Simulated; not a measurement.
# What other settings do to the phonons of (GaAs)3(CuCl)1 [001] superlattice, started as zinc blende

Wanted: the effect of changed and faulty phonon settings on (GaAs)3(CuCl)1 [001] superlattice, started as zinc blende.

Program: an electronic-structure code. Level of theory: DFT PBEsol, scalar-relativistic, plane waves, PAW. Results are calculated unless marked as measured.

The structure was built from a prototype and need not be the compound's stable phase.

## Step 1: Starting point

Symmetry: Pmm2, No. 25, orthorhombic system. The conventional cell has a = 3.994 Å, b = 4.073 Å, c = 11.071 Å, α = 90.00°, β = 90.00°, γ = 90.00°. Nearest to As lie 4 Ga at 2.42 to 2.50 Å. Nearest to As lie 4 Ga at 2.43 to 2.50 Å. As has 2 Cu at 2.29 Å and 2 Ga at 2.43 Å nearest. Nearest to Cl lie 2 Ga at 2.44 Å and 2 Cu at 2.60 Å. Nearest to Cu lie 2 As at 2.29 Å and 2 Cl at 2.60 Å. Nearest to Ga lie 2 As at 2.42 Å and 2 Cl at 2.44 Å. Farther neighbours and most contacts between anions are not listed.

## Step 2: Modes at Γ

The cell comes from relaxations at this level that are not shown. The zone centre is the only wavevector solved here; it holds the modes that light can see, as far as symmetry allows. No field response is asked, since the mesh shows no gap.

File input.yaml:

```yaml
crystal:
  lattice:
    - [2.8244914758, 2.8244914758, 0.0]
    - [-2.8797628627, 2.8797628627, 0.0]
    - [0.0, 0.0, 11.0712925074]
  atoms:
    - { symbol: As, position: [0.5, 0.0, 0.1222399209] }
    - { symbol: As, position: [0.0, 0.5, 0.3778758987] }
    - { symbol: As, position: [0.5, 0.0, 0.6327921183] }
    - { symbol: Cl, position: [0.0, 0.5, 0.8784198061] }
    - { symbol: Cu, position: [0.5, 0.5, 0.7279564264] }
    - { symbol: Ga, position: [0.0, 0.0, -0.0009629859] }
    - { symbol: Ga, position: [0.5, 0.5, 0.2533311895] }
    - { symbol: Ga, position: [0.0, 0.0, 0.5083476258] }
kpoints:
  mp_grid: { grid: [12, 12, 4] }
hamiltonian:
  xc: pbesol
scf:
  occupations: { method: methfessel_paxton, width: 0.2 }
output:
  eigenvalues: true
phonons:
  method: dfpt
```

Launch:

```
$ dft run input.yaml --threads 8 --pin off --max-ram 14336MiB --backend cpu --events-out ev --progress --plain --runs-dir out
```

Numbers of over 12 decimals in the logs are rounded to 6 here.

Log:

```text
zone centre: on kpoints.mp_grid the ground state, and the responses unless they are solved on pairs of k-points, stand on 222 of the mesh's 576 k-points, reduced under 2 symmetry operations, with k and −k counted as one. Each operation leaves every solved displacement unchanged or reverses it
Engine: dft, aarch64-unknown-linux-gnu
Pseudopotentials: kind: paw
Pseudopotential: As, paw, valence charge 15, recommended cutoff 420 eV (normal), As.paw
Pseudopotential: Cl, paw, valence charge 7, recommended cutoff 420 eV (normal), Cl.paw
Pseudopotential: Cu, paw, valence charge 19, recommended cutoff 420 eV (normal), Cu.paw
Pseudopotential: Ga, paw, valence charge 13, recommended cutoff 420 eV (normal), Ga.paw
Functional definition: PBEsol
  exchange = pbesol_x
  correlation = pbesol_c
Crystal: 8 atoms, lattice volume = 180.105 Å³
Basis set: ecut = 420 eV, 3521 PW (Γ), exchange–correlation on 54×60×150 points (8 copies of the dense FFT grid, shifted against one another)
Bands: 66, of which v1, the nominal top of the filled ones, is band 55 counted from 1 (54 counted from 0)
Symmetry: 4 space group operations
k-points: 222 of 576 (irreducible under 2 space group operations, time reversal used)
Non-local potential: As, projectors of the file, l = 0: 2, l = 1: 2, l = 2: 3, l = 3: 1
Non-local potential: Cl, projectors of the file, l = 0: 2, l = 1: 2, l = 2: 2
Non-local potential: Cu, projectors of the file, l = 0: 3, l = 1: 2, l = 2: 3, l = 3: 1
Non-local potential: Ga, projectors of the file, l = 0: 2, l = 1: 2, l = 2: 3, l = 3: 1
PAW form: soft (Blöchl's): semilocal exchange-correlation on the pseudo side does not see the compensation charge
PAW frozen core: As, regenerated for the run's functional, and the local potential with it (the file was generated under x = pbe(κ = 0.804, μ = 0.219515), c = pbe(β = 0.066725))
PAW frozen core: Cl, regenerated for the run's functional, and the local potential with it (the file was generated under x = pbe(κ = 0.804, μ = 0.219515), c = pbe(β = 0.066725))
PAW frozen core: Cu, regenerated for the run's functional, and the local potential with it (the file was generated under x = pbe(κ = 0.804, μ = 0.219515), c = pbe(β = 0.066725))
PAW frozen core: Ga, regenerated for the run's functional, and the local potential with it (the file was generated under x = pbe(κ = 0.804, μ = 0.219515), c = pbe(β = 0.066725))
PAW one-centre angular grid: As, 590 points (default); XC on 64 Gauss nodes
PAW one-centre angular grid: Cl, 110 points (default); XC on 64 Gauss nodes
PAW one-centre angular grid: Cu, 590 points (default); XC on 64 Gauss nodes
PAW one-centre angular grid: Ga, 590 points (default); XC on 64 Gauss nodes
Initial density: superposition of atomic densities (neutral atoms: chi_scale 0, normalization atom), corrected by the library's trained network
Initial wavefunctions: pseudopotential atomic-orbital guess
Functional: x = pbesol(κ = 0.804, μ = 0.123457), c = pbesol(β = 0.046)
SCF iter   1: F=—  HF=-33319.827726 eV  |F-HF|=—  |Δ(HF+E_count)|=         —  Δρ=7.43e-3  dr2=9.02e-2  ethr=1.77e-3  ⟨swp⟩=5.6  Hψ=47593  notcnv=0
preconditioner: auto → LDOS  [metal: Δε(μ)=0.009 eV  Ē_g=12.909 eV  σ=0.200 eV  W_gap=0.04  n_scr=56 (ndim 8)  ℏωp=23.5 eV  f_vac=0.097  D(μ)=1.75/eV (n_scr^D=4)  β→1.0]
SCF iter   2: F=—  HF=-33319.838882 eV  |F-HF|=—  |Δ(HF+E_count)|=   1.12e-2  S|Δr|=    0.00e0  Δρ=9.69e-3  dr2=9.97e-2  ethr=8.20e-5  ⟨swp⟩=2.0  Hψ=29860  notcnv=0  defer=257
SCF iter   3: F=—  HF=-33319.814212 eV  |F-HF|=—  |Δ(HF+E_count)|=   2.47e-2  S|Δr|=    0.00e0  Δρ=4.95e-3  dr2=3.02e-2  ethr=8.20e-5  ⟨swp⟩=2.0  Hψ=26306  notcnv=0  defer=257
SCF iter   4: F=—  HF=-33319.809203 eV  |F-HF|=—  |Δ(HF+E_count)|=   5.01e-3  S|Δr|=    0.00e0  Δρ=1.51e-3  dr2=3.24e-3  ethr=2.75e-5  ⟨swp⟩=2.0  Hψ=18858  notcnv=0
SCF iter   5: F=—  HF=-33319.808527 eV  |F-HF|=—  |Δ(HF+E_count)|=   6.76e-4  S|Δr|=    0.00e0  Δρ=4.14e-4  dr2=2.43e-4  ethr=2.95e-6  ⟨swp⟩=2.0  Hψ=21494  notcnv=0
SCF iter   6: F=—  HF=-33319.808486 eV  |F-HF|=—  |Δ(HF+E_count)|=   4.13e-5  S|Δr|=    0.00e0  Δρ=5.22e-5  dr2=4.39e-6  ethr=2.21e-7  ⟨swp⟩=2.0  Hψ=25756  notcnv=0
SCF iter   7: F=—  HF=-33319.808478 eV  |F-HF|=—  |Δ(HF+E_count)|=   7.21e-6  S|Δr|=    0.00e0  Δρ=2.49e-5  dr2=1.14e-6  ethr=3.99e-9  ⟨swp⟩=2.0  Hψ=21536  notcnv=0
SCF iter   8: F=—  HF=-33319.808478 eV  |F-HF|=—  |Δ(HF+E_count)|=   1.16e-7  S|Δr|=    0.00e0  Δρ=7.53e-6  dr2=1.05e-7  ethr=1.03e-9  ⟨swp⟩=2.0  Hψ=21515  notcnv=0
SCF iter   9: F=—  HF=-33319.808478 eV  |F-HF|=—  |Δ(HF+E_count)|=   1.66e-8  S|Δr|=    0.00e0  Δρ=2.35e-6  dr2=1.68e-8  ethr=9.56e-11  ⟨swp⟩=2.0  Hψ=25079  notcnv=0
SCF iter  10: F=—  HF=-33319.808478 eV  |F-HF|=—  |Δ(HF+E_count)|=   1.00e-9  S|Δr|=    0.00e0  Δρ=1.18e-6  dr2=4.20e-9  ethr=1.53e-11  ⟨swp⟩=2.0  Hψ=25099  notcnv=0
SCF iter  11: F=—  HF=-33319.808478 eV  |F-HF|=—  |Δ(HF+E_count)|=  3.78e-10  S|Δr|=    0.00e0  Δρ=9.07e-7  dr2=1.54e-9  ethr=3.82e-12  ⟨swp⟩=2.0  Hψ=21529  notcnv=0
SCF iter  12: F=—  HF=-33319.808478 eV  |F-HF|=—  |Δ(HF+E_count)|=  1.60e-10  S|Δr|=    0.00e0  Δρ=1.32e-7  dr2=3.94e-11  ethr=1.40e-12  ⟨swp⟩=2.0  Hψ=19608  notcnv=0
SCF iter  13: F=-33319.808478 eV  HF=-33319.808478 eV  |F-HF|=7.28e-12  |Δ(HF+E_count)|=  7.28e-12  S|Δr|=    0.00e0  Δρ=5.01e-8  dr2=3.01e-12  ethr=1.00e-12  ⟨swp⟩=9.7  Hψ=72521  notcnv=0
SCF 1 converged in 13 iterations: F = -33319.808478 eV  dr2 = 3.01e-12
  greatest PAW one-centre occupation: 1.000 electrons in one spin orbital (limit 2), on the Cu atom at site 4 (counted from 0), in its partial waves of l = 0
DFPT response loops at Γ: preconditioner auto → Kerker (q_TF=auto, 2.513 Å⁻¹) (partly filled bands, converged f_vac=0.085); β = 1.00, the filter's whole step (`scf.mixing.beta` (0.50) is not read by the response loops under this deck's `scf.mixing.preconditioner`; to damp them name `kerker` or `kerker_dos`, under which they read `scf.mixing.beta`, and type it under 1.00, their step now; both keys bind the ground state too); Broyden in place of MSR1
SCF converged after 13 iterations
Stability not checked: this state was not tested for a lower state beside it, because cold or Methfessel-Paxton smearing, or corrected tetrahedra, fill the levels in a way that the test cannot read (fill_not_monotonic; see scf.lower_state_search)
Free energy (F): -33319.808478 eV
Harris-Foulkes:  -33319.808478 eV  (|F-HF|=7.28e-12)
Internal energy: -33319.806065 eV  (E = F + TS)
E sigma→0 (E₀):  -33319.807875 eV
Entropy (-TS):   -0.002413 eV (-0.302 meV/atom)
Fermi energy:    8.046163 eV
--- Per-component energies (eV) ---
  E_band       = -1512.856745
  E_kinetic    = 1117.022974
  E_local      = -18398.167845  (includes V_loc(G=0)·N_el)
  E_nonlocal   = -298.770225
  E_hartree    = 8855.572450
  E_xc         = -634.002608
  E_vxc        = -645.299450  (∫ρ·V_xc dr)
  E_paw        = -13501.747211  (= ΣΔE_a)
  E_vpaw       = -998.787033  (= ΣTr[D̂ρ^β])
  E_aug_tail   = 0.000021  (compensation charges beyond the density's cutoff)
  E_ewald      = -10465.486474
  E_core_change = 5.772854  (= ΣΔE_core)
  E_smearing   = -0.002413  (= −TS)
  E_closure    = -0.000000  (closes the sum)
  Σ components = -33319.808478   (vs F -33319.808478, Δ=0.00e0)
--- Band table (eV; the first three rows and the last of 222) ---
  k-point 0: bands = [... 51 lower, 6.4161, 7.0313, 7.4015, 7.5711, 8.3037, 8.9072, 8.9448, 9.7286, ... 7 higher]
  k-point 1: bands = [... 51 lower, 6.4584, 6.6511, 7.3254, 8.0395, 8.2399, 8.8541, 8.9770, 9.6957, ... 7 higher]
  k-point 2: bands = [... 51 lower, 6.5018, 6.5257, 7.2314, 8.1763, 8.3960, 8.7635, 9.0391, 9.6710, ... 7 higher]
  k-point 221: bands = [... 51 lower, 5.8400, 5.9834, 6.1473, 6.3184, 9.0451, 9.2725, 10.1139, 10.2171, ... 7 higher]
--- Phonons (Γ-DFPT): 16 representative perturbations + reference, on 222 of 576 k-points (Σ response iterations 56) ---
  k mesh reduced under 2 symmetry operations, with k and −k counted as one. Each operation leaves every solved displacement unchanged or reverses it
  ASR residual: 3.843e-5 → 0.000e0 eV/Å²; symmetrization residual: 4.263e-6 eV/Å²
  ASR residual per site (eV/Å²): 3.30e-5 3.57e-5 3.29e-5 3.84e-5 1.41e-5 2.47e-5 2.60e-5 1.77e-5
  Γ frequencies (cm⁻¹): -44.93 0.00 0.00 0.00 45.41 53.02 61.56 66.04 67.65 82.23 82.75 127.10 151.41 172.50 196.13 221.53 229.17 232.88 247.33 258.25 258.80 266.43 275.83 282.21
  non-analytic LO–TO correction: not included (Born effective charges unavailable; polar crystals: no LO–TO splitting at Γ)
```

Run time: 23 min. Hardware: 8 threads of Arm Neoverse N1, shared host; peak memory 8 GiB; 3 h of CPU time.

This run has no spin polarisation, although Cu can carry a moment.

This step gave:

```
volume per atom                                         : 22.51 Å³
gap on the k-mesh                                       : 0 eV
sum-rule residual before enforcement                    : 3.84e-5 eV/Å²
point group                                             : mm2
highest optical mode at the zone centre (no LO-TO term) : 282.2 cm⁻¹
lowest optical zone-centre mode                         : -44.93 cm⁻¹
```

Patterns of degenerate modes are one choice out of their space. Modes at Γ, with each element's share of the kinetic energy (negative means imaginary):

```csv
mode,frequency (cm⁻¹),symmetry,As %,Cl %,Cu %,Ga %
1,-44.9,B1,3,14,80,3
2,0.0,acoustic,42,7,12,39
3,0.0,acoustic,42,7,12,39
4,0.0,acoustic,42,7,12,39
5,45.4,B2,40,6,28,26
6,53.0,B1,48,0,0,51
7,61.6,B2,42,2,9,47
8,66.0,B1,45,3,2,51
9,67.7,B2,17,13,0,69
10,82.2,A1,26,10,39,25
11,82.8,B1,7,76,6,10
12,127.1,A1,23,20,24,33
13,151.4,A1,32,24,20,24
14,172.5,B2,1,69,0,30
15,196.1,A1,48,31,4,17
16,221.5,B2,58,1,0,42
17,229.2,B2,52,2,0,46
18,232.9,A1,42,5,1,53
19,247.3,A1,42,0,0,57
20,258.2,A1,44,4,1,51
21,258.8,B1,51,0,0,48
22,266.4,B1,52,0,0,48
23,275.8,B1,51,0,0,49
24,282.2,B2,49,0,51,0
```

Displacements in mode 1 (-44.9 cm⁻¹), the largest set to 1:
```
As1 -0.09 -0.09  0.00
As2 -0.05 -0.05  0.00
As3 -0.16 -0.16  0.00
Cl4 -0.56 -0.56  0.00
Cu5  1.00  1.00  0.00
Ga6 -0.10 -0.10  0.00
Ga7 -0.06 -0.06  0.00
Ga8 -0.15 -0.15  0.00
```

Displacements in mode 19 (247.3 cm⁻¹), the largest set to 1:
```
As1  0.00  0.00 -0.68
As2  0.00  0.00 -0.49
As3  0.00  0.00  0.42
Cl4  0.00  0.00 -0.10
Cu5  0.00  0.00 -0.07
Ga6  0.00  0.00  0.32
Ga7  0.00  0.00  1.00
Ga8  0.00  0.00 -0.40
```

Before it was imposed, the acoustic sum rule was missed by 3.8e-5 eV/Å². Small misses are needed for a sound result but don't prove that mesh and cutoff are converged. The lowest optical mode is imaginary, 44.9i cm⁻¹, so the energy falls along it.

## Step 3: Test: field response on

The change under test: field response on. The response to a static field needs a gap. Against the base run the input also has a cap on SCF iterations.

input.yaml, as its differences from that of step 2:

```diff
@@ -20,2 +20,3 @@
   occupations: { method: methfessel_paxton, width: 0.2 }
+  max_iter: 80
 output:
@@ -24 +25,3 @@
   method: dfpt
+  dielectric: true
+  rigid_motions: translations
```

Log:

```text
Engine: dft, aarch64-unknown-linux-gnu
Pseudopotentials: kind: paw
Pseudopotential: As, paw, valence charge 15, recommended cutoff 420 eV (normal), As.paw
Pseudopotential: Cl, paw, valence charge 7, recommended cutoff 420 eV (normal), Cl.paw
Pseudopotential: Cu, paw, valence charge 19, recommended cutoff 420 eV (normal), Cu.paw
Pseudopotential: Ga, paw, valence charge 13, recommended cutoff 420 eV (normal), Ga.paw
Functional definition: PBEsol
  exchange = pbesol_x
  correlation = pbesol_c
Crystal: 8 atoms, lattice volume = 180.105 Å³
Basis set: ecut = 420 eV, 3521 PW (Γ), exchange–correlation on 54×60×150 points (8 copies of the dense FFT grid, shifted against one another)
Bands: 66, of which v1, the nominal top of the filled ones, is band 55 counted from 1 (54 counted from 0)
Symmetry: 4 space group operations
k-points: 292 of 576 (irreducible under 1 space group operation, time reversal used)
Non-local potential: As, projectors of the file, l = 0: 2, l = 1: 2, l = 2: 3, l = 3: 1
Non-local potential: Cl, projectors of the file, l = 0: 2, l = 1: 2, l = 2: 2
Non-local potential: Cu, projectors of the file, l = 0: 3, l = 1: 2, l = 2: 3, l = 3: 1
Non-local potential: Ga, projectors of the file, l = 0: 2, l = 1: 2, l = 2: 3, l = 3: 1
PAW form: soft (Blöchl's): semilocal exchange-correlation on the pseudo side does not see the compensation charge
PAW frozen core: As, regenerated for the run's functional, and the local potential with it (the file was generated under x = pbe(κ = 0.804, μ = 0.219515), c = pbe(β = 0.066725))
PAW frozen core: Cl, regenerated for the run's functional, and the local potential with it (the file was generated under x = pbe(κ = 0.804, μ = 0.219515), c = pbe(β = 0.066725))
PAW frozen core: Cu, regenerated for the run's functional, and the local potential with it (the file was generated under x = pbe(κ = 0.804, μ = 0.219515), c = pbe(β = 0.066725))
PAW frozen core: Ga, regenerated for the run's functional, and the local potential with it (the file was generated under x = pbe(κ = 0.804, μ = 0.219515), c = pbe(β = 0.066725))
PAW one-centre angular grid: As, 590 points (default); XC on 64 Gauss nodes
PAW one-centre angular grid: Cl, 110 points (default); XC on 64 Gauss nodes
PAW one-centre angular grid: Cu, 590 points (default); XC on 64 Gauss nodes
PAW one-centre angular grid: Ga, 590 points (default); XC on 64 Gauss nodes
Initial density: superposition of atomic densities (neutral atoms: chi_scale 0, normalization atom), corrected by the library's trained network
Initial wavefunctions: pseudopotential atomic-orbital guess
Functional: x = pbesol(κ = 0.804, μ = 0.123457), c = pbesol(β = 0.046)
SCF iter   1: F=—  HF=-33319.827722 eV  |F-HF|=—  |Δ(HF+E_count)|=         —  Δρ=7.43e-3  dr2=9.02e-2  ethr=1.77e-3  ⟨swp⟩=5.6  Hψ=62565  notcnv=0
[...]
SCF iter   5: F=—  HF=-33319.808527 eV  |F-HF|=—  |Δ(HF+E_count)|=   6.75e-4  S|Δr|=    0.00e0  Δρ=4.14e-4  dr2=2.43e-4  ethr=2.95e-6  ⟨swp⟩=2.0  Hψ=28268  notcnv=0
SCF iter   6: F=—  HF=-33319.808486 eV  |F-HF|=—  |Δ(HF+E_count)|=   4.09e-5  S|Δr|=    0.00e0  Δρ=5.22e-5  dr2=4.39e-6  ethr=2.20e-7  ⟨swp⟩=2.0  Hψ=33875  notcnv=0
SCF iter   7: F=—  HF=-33319.808478 eV  |F-HF|=—  |Δ(HF+E_count)|=   8.00e-6  S|Δr|=    0.00e0  Δρ=2.49e-5  dr2=1.14e-6  ethr=3.99e-9  ⟨swp⟩=2.0  Hψ=28327  notcnv=0
SCF iter   8: F=—  HF=-33319.808478 eV  |F-HF|=—  |Δ(HF+E_count)|=   1.16e-7  S|Δr|=    0.00e0  Δρ=7.53e-6  dr2=1.05e-7  ethr=1.03e-9  ⟨swp⟩=2.0  Hψ=28299  notcnv=0
SCF iter   9: F=—  HF=-33319.808478 eV  |F-HF|=—  |Δ(HF+E_count)|=   1.65e-8  S|Δr|=    0.00e0  Δρ=2.35e-6  dr2=1.69e-8  ethr=9.57e-11  ⟨swp⟩=2.0  Hψ=32989  notcnv=0
SCF iter  10: F=—  HF=-33319.808478 eV  |F-HF|=—  |Δ(HF+E_count)|=   1.02e-9  S|Δr|=    0.00e0  Δρ=1.18e-6  dr2=4.20e-9  ethr=1.53e-11  ⟨swp⟩=2.0  Hψ=33012  notcnv=0
SCF iter  11: F=—  HF=-33319.808478 eV  |F-HF|=—  |Δ(HF+E_count)|=  3.57e-10  S|Δr|=    0.00e0  Δρ=9.07e-7  dr2=1.54e-9  ethr=3.82e-12  ⟨swp⟩=2.0  Hψ=28317  notcnv=0
SCF iter  12: F=-33319.808478 eV  HF=-33319.808478 eV  |F-HF|=4.37e-11  |Δ(HF+E_count)|=  1.67e-10  S|Δr|=    0.00e0  Δρ=1.30e-7  dr2=3.88e-11  ethr=1.00e-12  ⟨swp⟩=9.7  Hψ=111565  notcnv=0
SCF 1 converged in 12 iterations: F = -33319.808478 eV  dr2 = 3.88e-11
[...]
Step failed. What follows is not a result of the run: it is the report of the last solve that finished, which converged after 12 SCF iterations.
Free energy (F): -33319.808478 eV
Harris-Foulkes:  -33319.808478 eV  (|F-HF|=4.37e-11)
Internal energy: -33319.806065 eV  (E = F + TS)
E sigma→0 (E₀):  -33319.807875 eV
Entropy (-TS):   -0.002413 eV (-0.302 meV/atom)
Fermi energy:    8.046163 eV
--- Per-component energies (eV) ---
  E_band       = -1512.856785
  E_kinetic    = 1117.022967
  E_local      = -18398.167416  (includes V_loc(G=0)·N_el)
  E_nonlocal   = -298.770308
  E_hartree    = 8855.572060
  E_xc         = -634.002616
  E_vxc        = -645.299459  (∫ρ·V_xc dr)
  E_paw        = -13501.747154  (= ΣΔE_a)
  E_vpaw       = -998.787020  (= ΣTr[D̂ρ^β])
  E_aug_tail   = 0.000021  (compensation charges beyond the density's cutoff)
  E_ewald      = -10465.486474
  E_core_change = 5.772854  (= ΣΔE_core)
  E_smearing   = -0.002413  (= −TS)
  E_closure    = 0.000000  (closes the sum)
  Σ components = -33319.808478   (vs F -33319.808478, Δ=0.00e0)
--- Band table (eV; the first three rows and the last of 292) ---
  k-point 0: bands = [... 51 lower, 6.4161, 7.0313, 7.4015, 7.5711, 8.3037, 8.9072, 8.9448, 9.7286, ... 7 higher]
  k-point 1: bands = [... 51 lower, 6.4584, 6.6511, 7.3254, 8.0395, 8.2399, 8.8541, 8.9770, 9.6957, ... 7 higher]
  k-point 2: bands = [... 51 lower, 6.5018, 6.5257, 7.2314, 8.1763, 8.3960, 8.7635, 9.0391, 9.6710, ... 7 higher]
  k-point 291: bands = [... 51 lower, 5.8400, 5.9834, 6.1473, 6.3184, 9.0451, 9.2725, 10.1139, 10.2171, ... 7 higher]
End of that report.
Error: Γ-DFPT ε∞ and Z* are undefined for a ground state with partly filled bands, as here, since free carriers in a crystal screen a static homogeneous field. In a gapped crystal the cause is smearing tails, as with the default Fermi–Dirac width of 0.1 eV at gaps under some 2 eV. If the crystal has a gap, set `scf.occupations.method: fixed`, or, in a phonon run without `phonons.dynamical_quadrupoles`, leave `phonons [...]
```

It took 2.3 min on 8 threads; peak memory 2.5 GiB.

The run ended with an error after its SCF cycle had converged; no result of it is taken.

The fault put into the input: a field response asked of a metal.

(Part 1 of 2 ends here.)

[Logs are printed without paths, hosts, clocks, repeated set-up lines and the standing remarks that a program may print on its own settings, such as how far it seeks lower states.]

[Hosts, paths, dates, database ids (printed as entryN), source tags and the programs' standing remarks are cut or masked in the printed files.]
